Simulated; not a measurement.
# Co(0001) / 2 layers graphene / Co(0001): current against voltage, part 2 of 2

How does Co(0001) / 2 layers graphene / Co(0001) conduct as the bias rises, and where does the voltage fall?

unnamed code; plane-wave DFT, PBE+D3(BJ), PAW files, collinear spin; relaxation of a short slab with its lowest layers held; PAW set soft_1 (the session's first sound run).

So far. Step 2 (Relaxation of a short slab): The largest force component on a free atom ends at 0.024 eV/Å, under the tolerance of 0.03, after 7 steps. Step 3 (The bias sweep): The biased cycles converged, and the potential of a lead differs from one period to the next by at most 22 meV, within some hundredths of an eV as wanted.

### Step 5. The sweep with antiparallel moments

The upper electrode's moments are turned round and all else is kept, so that majority electrons of one side must enter minority states of the other.

This step: plane-wave DFT, PBE, PAW files, collinear spin; density and current solved under bias between two reservoirs (Landauer), middle relaxed in a short slab, bulk layers laid on; PAW set soft_1.

File input.yaml:

```yaml
crystal:
  lattice:
    - [2.5054, 0.0, 0.0]
    - [-1.2527, 2.1697400466, 0.0]
    - [0.0, 0.0, 68.1839693499]
  atoms:
    - { symbol: Co, position: [0.0, 0.0, 0.1026634276], spin: 2.0 }
    - { symbol: Co, position: [0.3333333333, 0.6666666667, 0.1326506815], spin: 2.0 }
    - { symbol: Co, position: [0.0, 0.0, 0.1626379354], spin: 2.0 }
    - { symbol: Co, position: [0.3333333333, 0.6666666667, 0.1926251893], spin: 2.0 }
    - { symbol: Co, position: [0.0, 0.0, 0.2226124431], spin: 2.0 }
    - { symbol: Co, position: [0.3333333333, 0.6666666667, 0.252599697], spin: 2.0 }
    - { symbol: Co, position: [0.0, 0.0, 0.2825869509], spin: 2.0 }
    - { symbol: Co, position: [0.3333333333, 0.6666666667, 0.3125742048], spin: 2.0 }
[... 17 atom lines left out ...]
    - { symbol: Co, position: [0.0, 0.0, 0.8073748107], spin: -2.0 }
    - { symbol: Co, position: [0.3333333333, 0.6666666667, 0.8373620646], spin: -2.0 }
    - { symbol: Co, position: [0.0, 0.0, 0.8673493185], spin: -2.0 }
    - { symbol: Co, position: [0.3333333333, 0.6666666667, 0.8973365724], spin: -2.0 }
magnetization:
  spin_polarized: true
kpoints:
  mp_grid: { grid: [9, 9, 1] }
hamiltonian:
  xc: pbe
  pseudopotentials: { kind: paw, paw: { folder: soft_1 } }
scf:
  occupations: { method: fermi_dirac, width: 0.1 }
  max_iter: 80
output:
  current_voltage:
    leads: [[4, 6], [23, 25]]
    bias: [0.25, 0.5, 1.0]
    kmesh: [24, 24]
    de: 0.036
    electrode_ends: [12, 17]
  write_potential: true
  write_density: true
  volumetric_format: npy
```

Command:

```console
$ dft run input.yaml --threads 4 --pin off --max-ram 15360MiB --backend cpu --events-out ev --progress --plain --runs-dir out
```

The job ended after 46 min (4 threads of Arm Neoverse V1, shared host; peak memory 4.2 GiB; 2.9 h of CPU time).

Numbers from this step:

```
free energy                               : -129155.0190 eV
energy at zero smearing                   : -129154.6102 eV
magnetization                             : 1.589 μB
absolute magnetization                    : 43.97 μB
conductance at 0 V                        : 7.17e12 S/m²
conductance at 0 V per cell               : 0.005033 G₀
current at 0.25 V                         : 1.05e-7 A
voltage drop at 0.25 V                    : 0.2479 V
current at 0.5 V                          : 2.52e-7 A
voltage drop at 0.5 V                     : 0.4958 V
current at 1 V                            : 9.57e-7 A
voltage drop at 1 V                       : 0.9881 V
I/V at the lowest positive bias, per cell : 0.005417 G₀
```

Cell area 5.436 Å². Current through one cell against bias:

| bias (V) | I (μA) | current ampere up (μA) | current_ampere down (μA) |
| --- | --- | --- | --- |
| 0.000 | 0 | 0 | 0 |
| 0.250 | 0.105 | 0.0534 | 0.0515 |
| 0.500 | 0.252 | 0.140 | 0.112 |
| 1.000 | 0.957 | 0.584 | 0.373 |

Curves for up to five of the biases; the window between the two Fermi levels is ±V/2. Transmission per spin, zone mean, spin up against energy, zero at the mean Fermi level; read off at these points:

| energy (eV) | 0 V | 0.25 V | 0.5 V | 1 V |
| --- | --- | --- | --- | --- |
| -0.792 | - | - | - | 0.00755 |
| -0.720 | - | - | - | 0.00699 |
| -0.648 | - | - | - | 0.00819 |
| -0.540 | - | - | 0.0133 | 0.00624 |
| -0.468 | - | - | 0.0182 | 0.00777 |
| -0.396 | - | 0.00207 | 0.0171 | 0.00862 |
| -0.324 | - | 0.00331 | 0.00636 | 0.0111 |
| -0.252 | 0.00407 | 0.00505 | 0.00401 | 0.0164 |
| -0.216 | 0.00457 | 0.00493 | 0.00412 | 0.0171 |
| -0.144 | 0.00421 | 0.00506 | 0.00649 | 0.0169 |
| -0.072 | 0.00467 | 0.00490 | 0.00571 | 0.0121 |
| 0.000 | 0.00456 | 0.00597 | 0.00602 | 0.0119 |
| 0.072 | 0.00486 | 0.00625 | 0.00809 | 0.0137 |
| 0.144 | 0.00646 | 0.00632 | 0.00875 | 0.0151 |
| 0.252 | 0.00644 | 0.0105 | 0.0131 | 0.0166 |
| 0.324 | - | 0.00996 | 0.0153 | 0.0194 |
| 0.396 | - | 0.0144 | 0.0210 | 0.0205 |
| 0.468 | - | - | 0.0157 | 0.0201 |
| 0.540 | - | - | 0.0166 | 0.0206 |
| 0.648 | - | - | - | 0.0199 |
| 0.720 | - | - | - | 0.0167 |
| 0.792 | - | - | - | 0.0178 |

Curves for up to five of the biases; the window between the two Fermi levels is ±V/2. Transmission per spin, zone mean, spin down against energy, zero at the mean Fermi level; read off at these points:

| energy (eV) | 0 V | 0.25 V | 0.5 V | 1 V |
| --- | --- | --- | --- | --- |
| -0.792 | - | - | - | 0.00776 |
| -0.720 | - | - | - | 0.00804 |
| -0.648 | - | - | - | 0.00891 |
| -0.612 | - | - | - | 0.0111 |
| -0.540 | - | - | 0.0118 | 0.0117 |
| -0.468 | - | - | 0.00951 | 0.0162 |
| -0.396 | - | 0.00567 | 0.00982 | 0.00994 |
| -0.360 | - | 0.00334 | 0.00702 | 0.0119 |
| -0.288 | 0.00553 | 0.00427 | 0.00725 | 0.0121 |
| -0.252 | 0.00696 | 0.00507 | 0.00584 | 0.00955 |
| -0.216 | 0.00585 | 0.00429 | 0.00340 | 0.0124 |
| -0.144 | 0.00487 | 0.00658 | 0.00421 | 0.0108 |
| -0.108 | 0.00492 | 0.00537 | 0.00439 | 0.0109 |
| -0.072 | 0.00594 | 0.00566 | 0.00524 | 0.0145 |
| -0.036 | 0.00529 | 0.00460 | 0.00544 | 0.00890 |
| 0.000 | 0.00510 | 0.00474 | 0.00676 | 0.00720 |
| 0.036 | 0.00573 | 0.00472 | 0.00589 | 0.00748 |
| 0.108 | 0.00725 | 0.00517 | 0.00611 | 0.00799 |
| 0.144 | 0.00885 | 0.00618 | 0.00636 | 0.00710 |
| 0.216 | 0.00677 | 0.00826 | 0.00639 | 0.00800 |
| 0.288 | 0.0109 | 0.00970 | 0.00749 | 0.00738 |
| 0.360 | - | 0.00815 | 0.00952 | 0.00678 |
| 0.396 | - | 0.0102 | 0.0117 | 0.00762 |
| 0.468 | - | - | 0.00773 | 0.00734 |
| 0.540 | - | - | 0.0120 | 0.00925 |
| 0.612 | - | - | - | 0.0113 |
| 0.648 | - | - | - | 0.0135 |
| 0.720 | - | - | - | 0.00927 |
| 0.792 | - | - | - | 0.0137 |

The open channels of the leads at 0 V, zone mean by energy, zero at the Fermi level:

| energy (eV) | channels left up | channels_left down | channels right up | channels_right down |
| --- | --- | --- | --- | --- |
| -0.288 | 0.533 | 1.23 | 1.23 | 0.533 |
| -0.252 | 0.531 | 1.26 | 1.26 | 0.531 |
| -0.216 | 0.531 | 1.29 | 1.29 | 0.531 |
| -0.180 | 0.594 | 1.24 | 1.26 | 0.573 |
| -0.144 | 0.562 | 1.27 | 1.29 | 0.562 |
| -0.108 | 0.583 | 1.28 | 1.28 | 0.583 |
| -0.072 | 0.583 | 1.24 | 1.23 | 0.583 |
| -0.036 | 0.583 | 1.32 | 1.30 | 0.583 |
| 0.000 | 0.583 | 1.28 | 1.28 | 0.583 |
| 0.036 | 0.583 | 1.32 | 1.32 | 0.583 |
| 0.072 | 0.573 | 1.28 | 1.28 | 0.573 |
| 0.108 | 0.573 | 1.31 | 1.31 | 0.573 |
| 0.144 | 0.562 | 1.31 | 1.31 | 0.562 |
| 0.180 | 0.542 | 1.26 | 1.26 | 0.542 |
| 0.216 | 0.562 | 1.22 | 1.22 | 0.562 |
| 0.252 | 0.604 | 1.24 | 1.24 | 0.604 |
| 0.288 | 0.604 | 1.20 | 1.20 | 0.604 |

The Hartree potential energy less that at 0 V, planar mean by z:

| z (Å) | 0.25 V (eV) | 0.5 V (eV) | 1 V (eV) |
| --- | --- | --- | --- |
| 0 | -0.0033 | -0.0066 | -0.0177 |
| 2 | 0.0440 | 0.0881 | 0.174 |
| 4 | 0.0906 | 0.182 | 0.363 |
| 6 | 0.122 | 0.244 | 0.487 |
| 8 | 0.121 | 0.242 | 0.484 |
| 10 | 0.121 | 0.242 | 0.484 |
| 12 | 0.121 | 0.242 | 0.484 |
| 14 | 0.121 | 0.242 | 0.483 |
| 16 | 0.121 | 0.241 | 0.482 |
| 18 | 0.120 | 0.240 | 0.479 |
| 20 | 0.120 | 0.240 | 0.479 |
| 22 | 0.120 | 0.240 | 0.479 |
| 24 | 0.120 | 0.240 | 0.478 |
| 26 | 0.120 | 0.240 | 0.478 |
| 28 | 0.120 | 0.240 | 0.476 |
| 30 | 0.118 | 0.237 | 0.469 |
| 32 | 0.115 | 0.231 | 0.458 |
| 34 | 0.0902 | 0.183 | 0.364 |
| 36 | -0.0919 | -0.184 | -0.347 |
| 38 | -0.120 | -0.241 | -0.473 |
| 40 | -0.125 | -0.252 | -0.501 |
| 42 | -0.127 | -0.254 | -0.506 |
| 44 | -0.127 | -0.255 | -0.508 |
| 46 | -0.128 | -0.256 | -0.509 |
| 48 | -0.127 | -0.255 | -0.507 |
| 50 | -0.128 | -0.255 | -0.508 |
| 52 | -0.128 | -0.256 | -0.510 |
| 54 | -0.129 | -0.257 | -0.513 |
| 56 | -0.129 | -0.258 | -0.515 |
| 58 | -0.129 | -0.258 | -0.515 |
| 60 | -0.129 | -0.258 | -0.514 |
| 62 | -0.130 | -0.259 | -0.521 |
| 64 | -0.101 | -0.202 | -0.414 |
| 66 | -0.0546 | -0.109 | -0.227 |
| 68 | -0.00758 | -0.0153 | -0.0354 |

The conductance at 0 V is 7.2e12 S/m², 58 % under the 1.7e13 S/m² of the last finished run.

### Step 6. Differences of the sweep

This step: plane-wave DFT, PBE, PAW files, collinear spin; density and current solved under bias between two reservoirs (Landauer), differences of the sweep; PAW set soft_1.

dI/dV by differences against bias:

| bias (V) | dI/dV by differences (G0 a cell) |
| --- | --- |
| 0.125 | 0.00542 |
| 0.375 | 0.00759 |
| 0.750 | 0.0182 |

### Step 7. Magnetoresistance at zero bias

This step: plane-wave DFT, PBE, PAW files, collinear spin; density and current solved under bias between two reservoirs (Landauer), middle relaxed in a short slab, bulk layers laid on; (parallel - antiparallel) / antiparallel; PAW set soft_1.

This step gave:

```
parallel                 : 1.69e13
antiparallel             : 7.17e12
tunnel magnetoresistance : 135.7 %
```

The parallel state passes 2.36 times what the antiparallel one does.

### Step 8. Magnetoresistance at 0.5 V

Numbers from this step:

```
parallel                 : 4.00e-7
antiparallel             : 2.52e-7
tunnel magnetoresistance : 58.66 %
```

The parallel state passes 1.59 times what the antiparallel one does.

### Step 9. Magnetoresistance at 1 V

This step gave:

```
parallel                 : 7.92e-7
antiparallel             : 9.57e-7
tunnel magnetoresistance : -17.25 %
```

The parallel state passes 0.827 times what the antiparallel one does.

### Step 10. What came out

| Property | Result |
| --- | --- |
| conductance at 0 V, parallel moments | 1.7e13 S/m² |
| current density at 0.25 V, parallel moments | 3.90e12 A/m² |
| current density at 0.5 V, parallel moments | 7.35e12 A/m² |
| current density at 1 V, parallel moments | 1.46e13 A/m² |
| voltage drop at 1 V, parallel moments | 0.993 V |
| tunnel magnetoresistance (at zero bias) | 136 % |
| tunnel magnetoresistance (of the current at 0.5 V) | 58.7 % |
| tunnel magnetoresistance (of the current at 1 V) | -17.3 % |

With parallel moments the junction passes 1.5e13 A/m² at 1 V and has a conductance of 1.7e13 S/m² at 0 V; the magnetoresistance at zero bias is 136 %. With 0.012 G0 per surface cell the junction is in the tunnelling regime. 99.3 % of the bias falls between the cuts in the two leads at 1 V, the rest at the reservoirs. I/V changes by a factor of 0.93 from 0.25 to 1 V: the curve is close to ohmic. On every other k-point the current of the parallel run differs by up to 6.5 % (at 0.25 V), a sign, though no proof, that the mesh serves. On every other k-point the current of the antiparallel run differs by up to 23 % (at 0.25 V), so the mesh isn't converged. There the estimate for unresolved edges and levels reaches 0.58 times the current. The magnetoresistance goes from 136 % at zero bias to -17 % at the largest bias, changing sign. Spin flips, magnons and disorder, which lower it in experiments, are absent. Near the Fermi level graphene has states only about the K points; elsewhere in the zone it is a barrier, so the current depends on which wavevectors the leads offer. One magnetic start was tried for each arrangement, and the two spins conduct in parallel without mixing. The graphene is strained by 1.8 % in plane.

[Logs are printed without paths, hosts, clocks, repeated set-up lines and the standing remarks that a program may print on its own settings, such as how far it seeks lower states.]

[Hosts, paths, dates, database ids (printed as entryN), source tags and the programs' standing remarks are cut or masked in the printed files.]
